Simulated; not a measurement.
# How fast states decay through KYTeS, part 3 of 3

A new crystal, KYTeS: structure, gap and complex bands. It is built by putting S for part of the Te in the KYTe2 structure of space group R-3m, with the volume rescaled by atomic radii. The parent structure comes from the Materials Project.

r2SCAN DFT, plane waves, PAW files (the session's first sound run).

So far, gap on path (eV): step 3 (the bulk crystal and its band edges) 1.65.

The structure was built from a prototype and need not be the compound's stable phase.

**5. Decay over the two-dimensional zone**

Level of this step: r2SCAN DFT, plane waves, PAW files; complex bands by layer matching along the plane's normal.

The listed points could miss the slowest state, so one energy near mid-gap is solved on a mesh of 12×12.

The input, input.yaml:

```yaml
crystal:
  lattice:
    - [4.248358999, 0.0, 0.0]
    - [2.1241795, 3.679186818, 0.0]
    - [2.1241795, -1.226395606, 7.793445943]
  atoms:
    - { symbol: K, position: [0.013737189, 0.4931314055, 0.4793942165] }
    - { symbol: "Y", position: [0.9820946294, 0.0089526853, 0.0268580559] }
    - { symbol: S, position: [0.5312892446, 0.7343553777, 0.2030661331] }
    - { symbol: Te, position: [0.472878937, 0.2635605315, 0.7906815945] }
kpoints:
  mp_grid: { grid: [6, 6, 6] }
scf:
  occupations: { method: fixed }
hamiltonian:
  xc: r2scan
output:
  eigenvalues: true
  transmission: { leads: [[0, 0]], kmesh: [12, 12], e_range: [0.82, 0.83], de: 0.05 }
```

The run is started by

```console
$ dft run input.yaml --threads 2 --pin off --max-ram 4096MiB --backend cpu --events-out ev --progress --plain --runs-dir out
```

Numbers of over 12 decimals in the logs are rounded to 6 here.

What it wrote:

```text
[...]
Crystal: 4 atoms, lattice volume = 121.816 Å³
Basis set: ecut = 500 eV, 3125 PW (Γ), exchange–correlation on 128×128×240 points (64 copies of the dense FFT grid, shifted against one another)
Bands: 26, of which v1, the nominal top of the filled ones, is band 21 counted from 1 (20 counted from 0)
Symmetry: 6 space group operations
[...]
k-points: 32 of 216 (time reversal used)
[...]
SCF iter   1: F=—  HF=-13310.393665 eV  |F-HF|=—  |Δ(HF+E_count)|=         —  Δρ=4.49e-3  dr2=6.00e-2  dr2_τ=1.13e-2  ethr=1.77e-3  ⟨swp⟩=5.0  Hψ=3102  notcnv=0  defer=76
[...]
SCF iter   7: F=-13310.426680 eV  HF=-13310.426680 eV  |F-HF|=4.86e-9  |Δ(HF+E_count)|=   8.72e-8  Δρ=2.78e-6  dr2=1.17e-8  dr2_τ=9.03e-10  ethr=2.38e-10  ⟨swp⟩=10.2  Hψ=3611  notcnv=0
SCF 1 converged in 7 iterations: F = -13310.426680 eV  dr2 = 1.17e-8
[...]
transmission: 44 of 209 steps passed
transmission: 88 of 209 steps passed
[...]
transmission: 209 of 209 steps passed
SCF converged after 7 iterations
Free energy (F): -13310.426680 eV
[...]
Internal energy: -13310.426680 eV  (E = F + TS)
E sigma→0 (E₀):  -13310.426680 eV
Fermi energy:    6.524781 eV
[...]
--- Band table (eV; the first three rows and the last of 32) ---
  k-point 0: bands = [... 17 lower, 4.0011, 5.5560, 6.5248, 6.5248, 9.1934, 9.1934, 9.3124, 9.7905, ... 1 higher]
  k-point 1: bands = [... 17 lower, 4.0065, 5.3522, 6.5022, 6.5022, 9.2024, 9.2024, 9.4449, 9.9163, ... 1 higher]
  k-point 2: bands = [... 17 lower, 4.0174, 4.9392, 6.4578, 6.4578, 9.2204, 9.2204, 9.5317, 10.3700, ... 1 higher]
  k-point 31: bands = [... 17 lower, 3.7891, 4.5766, 4.6554, 4.8466, 9.4248, 9.8190, 10.2633, 11.1898, ... 1 higher]
--- Transmission ---
  basis      : 163 plane waves across, 11 finite elements along
  points     : 19, standing for a mesh of 12 x 12
  energies   : 1 from 0.820000 to 0.820000 eV about the Fermi level; the leads are filled to 0.824308 eV, and channels, transmission and decay are at 0.820000 eV
  crystal 0  : K1Te1Y1S1, at the sites [0, 0], period 7.7934 Å: whole cells are its period
[...]
channels       : 0.000000e0 a spin
    conductance    : none, crystal 0 has no channel at the energies, or these end too early or step too widely for 300 K: set another output.transmission.e_range or a lower de, or, where they end at an eighth of basis.ecutwfc, a higher one
    slowest decay  : 0.2474 /Å at (0.0000, 0.0000)
```

Run time: 26 s. Hardware: 2 threads of Arm Neoverse V2, shared host; peak memory 0.82 GiB.

Numbers from this step:

- least decay constant on the mesh: 0.2474 Å⁻¹

Slowest decay constant (1/Å; 0 where a channel is open) over k1 and k2. At 0.8200 eV from the Fermi level.

Ten even steps from '_' (0.247) to '@' (0.624):
```
::--****--::..::====::..
--**@@**--::::--==--::::
++****++==------------==
------====----------====
::::::------....------::
....::----..__..----::..
::::------....------::::
--====----------====----
++==------------==++****
--::::--==--::::--**@@**
::..::====::..::--****--
..::--++--::..::--++--::
```
Columns: k1 (b1) from -0.5 to 0.417; rows upwards: k2 (b2) from -0.5 to 0.417.

The least value on the mesh is 0.247 Å⁻¹ at +0.82 eV. At that energy the listed points give about 0.247 Å⁻¹ by interpolation, so the mesh holds no clearly slower state.

**6. Band edges at another level, cutoff 420 eV**

This step: LDA DFT, plane waves, PAW files.

The edges again with LDA, at the same atoms. Against that run the cutoff is 420 eV against 500.

The input, input.yaml:

```yaml
crystal:
  lattice:
    - [2.1241794996, 1.2263956059, 7.7934459427]
    - [-2.1241794996, 1.2263956059, 7.7934459427]
    - [0.0, -2.4527912118, 7.7934459427]
  atoms:
    - { symbol: K, position: [0.5068685945, 0.5068685945, 0.5068685945] }
    - { symbol: "Y", position: [-0.0089526853, -0.0089526853, -0.0089526853] }
    - { symbol: S, position: [0.2656446223, 0.2656446223, 0.2656446223] }
    - { symbol: Te, position: [0.7364394685, 0.7364394685, 0.7364394685] }
kpoints:
  mp_grid: { grid: [6, 6, 6] }
  band_path: { path: [VBM, CBM], npoints: 30 }
scf:
  occupations: { method: fixed }
hamiltonian:
  xc: lda
output:
  eigenvalues: true
```

What it wrote:

```text
[...]
Crystal: 4 atoms, lattice volume = 121.816 Å³
Basis set: ecut = 420 eV, 2355 PW (Γ), FFT grids on a1−a3, a2−a3, a3
Bands: 26, of which v1, the nominal top of the filled ones, is band 21 counted from 1 (20 counted from 0)
Symmetry: 6 space group operations
[...]
k-points: 32 of 216 (time reversal used)
[...]
SCF iter   1: F=—  HF=-12945.163037 eV  |F-HF|=—  |Δ(HF+E_count)|=         —  Δρ=5.78e-3  dr2=5.11e-2  ethr=1.77e-3  ⟨swp⟩=5.1  Hψ=3096  notcnv=0  defer=78
[...]
SCF iter   7: F=-12945.149587 eV  HF=-12945.149587 eV  |F-HF|=9.15e-10  |Δ(HF+E_count)|=   4.04e-8  Δρ=2.97e-6  dr2=1.95e-8  ethr=2.38e-10  ⟨swp⟩=10.4  Hψ=3885  notcnv=0
SCF 1 converged in 7 iterations: F = -12945.149587 eV  dr2 = 1.95e-8
[...]
SCF converged after 7 iterations
Free energy (F): -12945.149587 eV
[...]
Internal energy: -12945.149587 eV  (E = F + TS)
E sigma→0 (E₀):  -12945.149587 eV
Fermi energy:    6.451616 eV
[...]
--- Band table (eV; the first three rows and the last of 32) ---
  k-point 0: bands = [... 17 lower, 4.0267, 5.5215, 6.4516, 6.4516, 8.6152, 8.6284, 8.6284, 8.9752, ... 1 higher]
  k-point 1: bands = [... 17 lower, 4.0668, 5.1678, 5.6668, 6.1083, 8.4344, 8.9909, 9.1056, 9.5661, ... 1 higher]
  k-point 2: bands = [... 17 lower, 4.1101, 4.1538, 5.2161, 5.7008, 8.0897, 9.5644, 9.7121, 10.1491, ... 1 higher]
  k-point 31: bands = [... 17 lower, 4.0501, 4.5743, 6.3522, 6.3522, 8.6651, 8.6651, 8.9009, 9.9681, ... 1 higher]
```

Run time: 15 s. Hardware: 2 threads; peak memory 0.39 GiB.

Numbers from this step:

```
free energy        : -12945.1496 eV
Fermi energy       : 6.452 eV
gap on the k-mesh  : 1.178 eV
gap on path        : 1.178 eV, by band count; negative where bands overlap
direct gap on path : 2.028 eV
```

The electronic bands at the labelled points (eV, zero at the Fermi level (highest filled level under fixed occupations); v1 is the highest filled band, c1 the lowest empty one):

| point | v4 | v3 | v2 | v1 | c1 | c2 | c3 | c4 |
| --- | --- | --- | --- | --- | --- | --- | --- | --- |
| VBM | -2.42 | -0.93 | 0.00 | 0.00 | 2.16 | 2.18 | 2.18 | 2.52 |
| halfway | -2.35 | -1.90 | -1.07 | -0.60 | 1.77 | 2.78 | 2.96 | 3.75 |
| CBM | -2.36 | -2.08 | -1.37 | -0.85 | 1.18 | 3.37 | 3.55 | 3.72 |

The searched edges give 1.18 eV, as on the mesh.

For the gap on path, step 3 gave 1.65 eV; this run, with LDA and cutoff 420 eV, gives 1.18 eV.

**7. Complex bands at another level, cutoff 420 eV**

This step: LDA DFT, plane waves, PAW files; complex bands by layer matching along the plane's normal.

The complex bands at that level, over its own gap, at (0, 0) and (0, -0.5).

The input, input.yaml:

```yaml
crystal:
  lattice:
    - [4.248358999, 0.0, 0.0]
    - [2.1241795, 3.679186818, 0.0]
    - [2.1241795, -1.226395606, 7.793445943]
  atoms:
    - { symbol: K, position: [0.013737189, 0.4931314055, 0.4793942165] }
    - { symbol: "Y", position: [0.9820946294, 0.0089526853, 0.0268580559] }
    - { symbol: S, position: [0.5312892446, 0.7343553777, 0.2030661331] }
    - { symbol: Te, position: [0.472878937, 0.2635605315, 0.7906815945] }
kpoints:
  mp_grid: { grid: [6, 6, 6] }
scf:
  occupations: { method: fixed }
hamiltonian:
  xc: lda
output:
  eigenvalues: true
  transmission:
    leads: [[0, 0]]
    kpoints: [[0.0, 0.0], [0.0, -0.5]]
    e_range: [-1.0, 2.18]
    de: 0.08
```

What it wrote:

```text
[...]
Crystal: 4 atoms, lattice volume = 121.816 Å³
Basis set: ecut = 420 eV, 2355 PW (Γ)
Bands: 26, of which v1, the nominal top of the filled ones, is band 21 counted from 1 (20 counted from 0)
Symmetry: 6 space group operations
[...]
k-points: 32 of 216 (time reversal used)
[...]
SCF iter   1: F=—  HF=-12945.163114 eV  |F-HF|=—  |Δ(HF+E_count)|=         —  Δρ=5.78e-3  dr2=5.11e-2  ethr=1.77e-3  ⟨swp⟩=5.2  Hψ=3095  notcnv=0  defer=81
[...]
SCF iter   7: F=-12945.149587 eV  HF=-12945.149587 eV  |F-HF|=6.58e-10  |Δ(HF+E_count)|=   4.26e-8  Δρ=2.97e-6  dr2=1.94e-8  ethr=2.38e-10  ⟨swp⟩=10.5  Hψ=3848  notcnv=0
SCF 1 converged in 7 iterations: F = -12945.149587 eV  dr2 = 1.94e-8
[...]
transmission: 11 of 22 steps passed
transmission: 22 of 22 steps passed
SCF converged after 7 iterations
Free energy (F): -12945.149587 eV
[...]
Internal energy: -12945.149587 eV  (E = F + TS)
E sigma→0 (E₀):  -12945.149587 eV
Fermi energy:    6.451617 eV
[...]
--- Band table (eV; the first three rows and the last of 32) ---
  k-point 0: bands = [... 17 lower, 4.0267, 5.5215, 6.4516, 6.4516, 8.6152, 8.6284, 8.6284, 8.9752, ... 1 higher]
  k-point 1: bands = [... 17 lower, 4.0325, 5.2851, 6.4262, 6.4262, 8.6375, 8.6375, 8.8401, 9.0473, ... 1 higher]
  k-point 2: bands = [... 17 lower, 4.0442, 4.8260, 6.3765, 6.3765, 8.6558, 8.6558, 8.9032, 9.6027, ... 1 higher]
  k-point 31: bands = [... 17 lower, 3.7563, 4.5455, 4.6159, 4.8062, 8.8294, 9.2341, 9.6418, 10.6155, ... 1 higher]
--- Transmission ---
  basis      : 139 plane waves across, 11 finite elements along
  points     : 2, as listed
[...]
crystal 0  : K1Te1Y1S1, at the sites [0, 0], period 7.7934 Å: whole cells are its period
[...]
channels       : 0.000000e0 a spin
[...]
slowest decay  : 0.2083 /Å at (0.0000, 0.0000)
```

It took 11 s on 2 threads; peak memory 0.51 GiB; 21 s of CPU time.

Numbers from this step:

```
level to which the leads are filled                       : 0.5888 eV from the Fermi level
decay constant at the filling level, zone centre          : 0.2083 Å⁻¹
decay constant at the filling level, slowest listed point : 0.2083 Å⁻¹
```

K parallel (0, 0); values up to 1.5 1/Å, a degenerate pair printed once or twice; energies at which all values exceed this have no row. Im kz of the slowest decaying states against energy, zero at the highest filled level on the SCF mesh:

| energy (eV) | decay 1 (Å⁻¹) | decay 2 (Å⁻¹) | decay 3 (Å⁻¹) | decay 4 (Å⁻¹) |
| --- | --- | --- | --- | --- |
| -1.00 | 0.482 | 0.973 | 1.03 | - |
| -0.84 | 0.0760 | 0.459 | 0.958 | 1.01 |
| -0.76 | 0.102 | 0.445 | 0.951 | 1.00 |
| -0.60 | 0.137 | 0.411 | 0.936 | 0.985 |
| -0.52 | 0.149 | 0.389 | 0.928 | 0.976 |
| -0.36 | 0.169 | 0.332 | 0.913 | 0.956 |
| -0.28 | 0.176 | 0.291 | 0.905 | 0.946 |
| -0.12 | 0.115 | 0.189 | 0.889 | 0.926 |
| -0.04 | 0.194 | 0.881 | 0.915 | - |
| 0.12 | 0.201 | 0.237 | 0.864 | 0.894 |
| 0.28 | 0.206 | 0.318 | 0.847 | 0.871 |
| 0.36 | 0.207 | 0.342 | 0.838 | 0.860 |
| 0.52 | 0.208 | 0.376 | 0.820 | 0.835 |
| 0.60 | 0.208 | 0.388 | 0.810 | 0.823 |
| 0.76 | 0.206 | 0.407 | 0.791 | 0.797 |
| 0.84 | 0.205 | 0.414 | 0.781 | 0.783 |
| 1.00 | 0.200 | 0.425 | 0.754 | 0.760 |
| 1.16 | 0.193 | 0.431 | 0.722 | 0.739 |
| 1.24 | 0.188 | 0.433 | 0.706 | 0.727 |
| 1.40 | 0.177 | 0.435 | 0.669 | 0.704 |
| 1.48 | 0.171 | 0.435 | 0.649 | 0.691 |
| 1.64 | 0.154 | 0.431 | 0.605 | 0.665 |
| 1.72 | 0.145 | 0.428 | 0.580 | 0.650 |
| 1.88 | 0.120 | 0.413 | 0.524 | 0.619 |
| 1.96 | 0.103 | 0.396 | 0.494 | 0.601 |
| 2.12 | 0.0498 | 0.268 | 0.451 | 0.561 |

K parallel (0, -0.5); values up to 1.5 1/Å, a degenerate pair printed once or twice; energies at which all values exceed this have no row. Table of Im kz of the slowest decaying states by energy, zero at the highest filled level on the SCF mesh:

| energy (eV) | decay 1 (Å⁻¹) | decay 2 (Å⁻¹) | decay 3 (Å⁻¹) | decay 4 (Å⁻¹) |
| --- | --- | --- | --- | --- |
| -1.00 | 0.237 | 0.364 | 0.560 | 0.720 |
| -0.84 | 0.145 | 0.264 | 0.568 | 0.710 |
| -0.68 | 0.283 | 0.412 | 0.572 | 0.699 |
| -0.52 | 0.296 | 0.492 | 0.574 | 0.688 |
| -0.36 | 0.305 | 0.539 | 0.574 | 0.677 |
| -0.20 | 0.309 | 0.572 | 0.572 | 0.665 |
| -0.04 | 0.310 | 0.568 | 0.597 | 0.654 |
| 0.12 | 0.306 | 0.561 | 0.615 | 0.643 |
| 0.28 | 0.299 | 0.553 | 0.629 | 0.633 |
| 0.44 | 0.287 | 0.543 | 0.623 | 0.639 |
| 0.60 | 0.269 | 0.532 | 0.613 | 0.647 |
| 0.68 | 0.257 | 0.526 | 0.609 | 0.650 |
| 0.84 | 0.224 | 0.513 | 0.600 | 0.654 |
| 1.00 | 0.173 | 0.500 | 0.591 | 0.656 |
| 1.16 | 0.0584 | 0.487 | 0.582 | 0.656 |
| 1.32 | 0.474 | 0.572 | 0.655 | 1.11 |
| 1.48 | 0.461 | 0.563 | 0.652 | 1.09 |
| 1.64 | 0.134 | 0.448 | 0.553 | 0.648 |
| 1.80 | 0.190 | 0.435 | 0.543 | 0.642 |
| 1.96 | 0.221 | 0.421 | 0.532 | 0.635 |
| 2.12 | 0.240 | 0.407 | 0.520 | 0.626 |

At the listed wavevectors the last open channel is at -0.04 eV and the next at +1.24 eV on the grid. At +0.60 eV, the grid energy nearest the filling level (the middle of the gap on the SCF mesh), the slowest state at the listed wavevectors decays with κ = 0.208 Å⁻¹, its amplitude falling by e over 4.8 Å; the first such run, plane (001), gave 0.247 Å⁻¹ over as many of its listed wavevectors.

**8. A check of the settings**

This step: r2SCAN DFT, plane waves, PAW files; complex bands by layer matching along the plane's normal; changed: crystal.atoms[0].symbol = "Kx", scf.max_iter = 80.

This run repeats an earlier one, its twin (the complex run, plane (001)), with two settings changed (starting moments or atoms, scf.max_iter; files written aside). The setting was drawn as a possible misstep, on purpose. Where the input is shown as a difference, that is against the step before, not the twin.

The input, input.yaml:

```yaml
crystal:
  lattice:
    - [4.248358999, 0.0, 0.0]
    - [2.1241795, 3.679186818, 0.0]
    - [2.1241795, -1.226395606, 7.793445943]
  atoms:
    - { symbol: Kx, position: [0.013737189, 0.4931314055, 0.4793942165] }
    - { symbol: "Y", position: [0.9820946294, 0.0089526853, 0.0268580559] }
    - { symbol: S, position: [0.5312892446, 0.7343553777, 0.2030661331] }
    - { symbol: Te, position: [0.472878937, 0.2635605315, 0.7906815945] }
kpoints:
  mp_grid: { grid: [6, 6, 6] }
scf:
  occupations: { method: fixed }
  max_iter: 80
hamiltonian:
  xc: r2scan
output:
  eigenvalues: true
  transmission:
    leads: [[0, 0]]
    kpoints: [[0.0, 0.0], [0.0, -0.5], [0.5, 0.0]]
    e_range: [-1.0, 2.65]
    de: 0.09
```

What it wrote:

```text
Error: YAML parse error: error: line 7 column 17: `Kx` is not an element symbol (H … Og, case-exact)
 --> <input>:7:17
  |
5 |     - [2.1241795, -1.226395606, 7.793445943]
6 |   atoms:
7 |     - { symbol: Kx, position: [0.013737189, 0.4931314055, 0.4793942165] }
  |                 ^ `Kx` is not an element symbol (H … Og, case-exact)
8 |     - { symbol: "Y", position: [0.9820946294, 0.0089526853, 0.0268580559] }
9 |     - { symbol: S, position: [0.5312892446, 0.7343553777, 0.2030661331] }
  |
```

Elapsed: 0.02 s, on 2 threads; peak memory 0.02 GiB.

The input was rejected at the start.

The program's message: “Error: YAML parse error: error: line 7 column 17: `Kx` is not an element symbol (H … Og, case-exact)”

The change that led to it: crystal.atoms[0].symbol = "Kx".

**9. Results**

```yaml
band_gap: 1.65 eV
least_decay_constant_at_mid_gap_normal_to_001: 0.247 Å⁻¹
least_decay_constant_on_a_mesh_normal_to_001: 0.247 Å⁻¹
least_decay_constant_lda: 0.208 Å⁻¹
```

With r2SCAN, the slowest decay at the wavevectors tried is κ = 0.247 Å⁻¹, normal to (001). Through such a film the transmission near mid-gap falls as exp(−2κd), a factor of ten every 4.7 Å. A free electron under a barrier of half the gap would need a mass of 0.28 mₑ to decay at this rate. With LDA the gap goes from 1.65 to 1.18 eV and the decay constant, over the first 2 listed wavevectors, from 0.247 to 0.208 Å⁻¹. The compound is made up by substitution; its stability against other phases and against distortions of the cell's symmetry was not tested. r2SCAN still narrows gaps, if less than LDA and GGA do, while spin-orbit coupling, left out here, narrows them in compounds of heavy elements, so the error in κ can go either way.

[Logs are printed without paths, hosts, clocks, repeated set-up lines and the standing remarks that a program may print on its own settings, such as how far it seeks lower states.]

[Hosts, paths, dates, database ids (printed as entryN), source tags and the programs' standing remarks are cut or masked in the printed files.]

[New means built here by substitution; the compound itself may be known and measured.]
